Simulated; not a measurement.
## 1T-SnSe2 bilayer (AA) in a perpendicular field

The cell holds 6 atoms: 4 Se and 2 Sn. Cell: a = 3.835 Å, b = 3.835 Å, c = 27.184 Å, α = 90.0°, β = 90.0°, γ = 120.0°. Regions: layer 1: 1T-SnSe2, 3 atoms (2 Se and 1 Sn); layer 2: 1T-SnSe2, 3 atoms (2 Se and 1 Sn). Vacuum lies along c.

```
method                                     : plane-wave DFT, PBE-D3(BJ), built-in PAW (and 1 further level or step)
program                                    : unnamed code
settings of one run                        : cutoff 420 eV, 12×12×1 k-mesh, smearing width 0.02585 eV, 2 layers, stack 1T-SnSe2 bilayer (AA), PAW set soft 2
cost                                       : 12 runs, 5.4 min in all on 4 threads of Arm Neoverse V2, shared host (the runs of this entry)
notes                                      : The program’s warnings: xc potential rough in thin density. Semilocal functionals give gaps that are too small, and excitons are not included. Spin-orbit coupling is left out, which matters for the bands of elements this heavy.
gap without field                          : 0.654 eV
ionisation energy, upper face              : 5.94 eV
electron affinity, upper face              : 5.28 eV
equivalent conductor thickness, atoms held : 10.8 Å
```

The induced dipole equals that of a perfect conductor 10.83 Å thick, while the outer atoms lie 9.18 Å apart; an out-of-plane ε follows only once a thickness t is chosen, by 1 − 1/ε = 10.83 Å / t. The gap goes from 0.65 eV to 0.59 eV at -0.4 V/Å.

[Logs are printed without paths, hosts, clocks, repeated set-up lines and the standing remarks that a program may print on its own settings, such as how far it seeks lower states.]

[Hosts, paths, dates, database ids (printed as entryN), source tags and the programs' standing remarks are cut or masked in the printed files.]

[Maps of the electrostatic potential energy from the program leave out the sawtooth potential of an applied field or a dipole correction, so their vacuum need not be flat; planar profiles and work functions include it.]
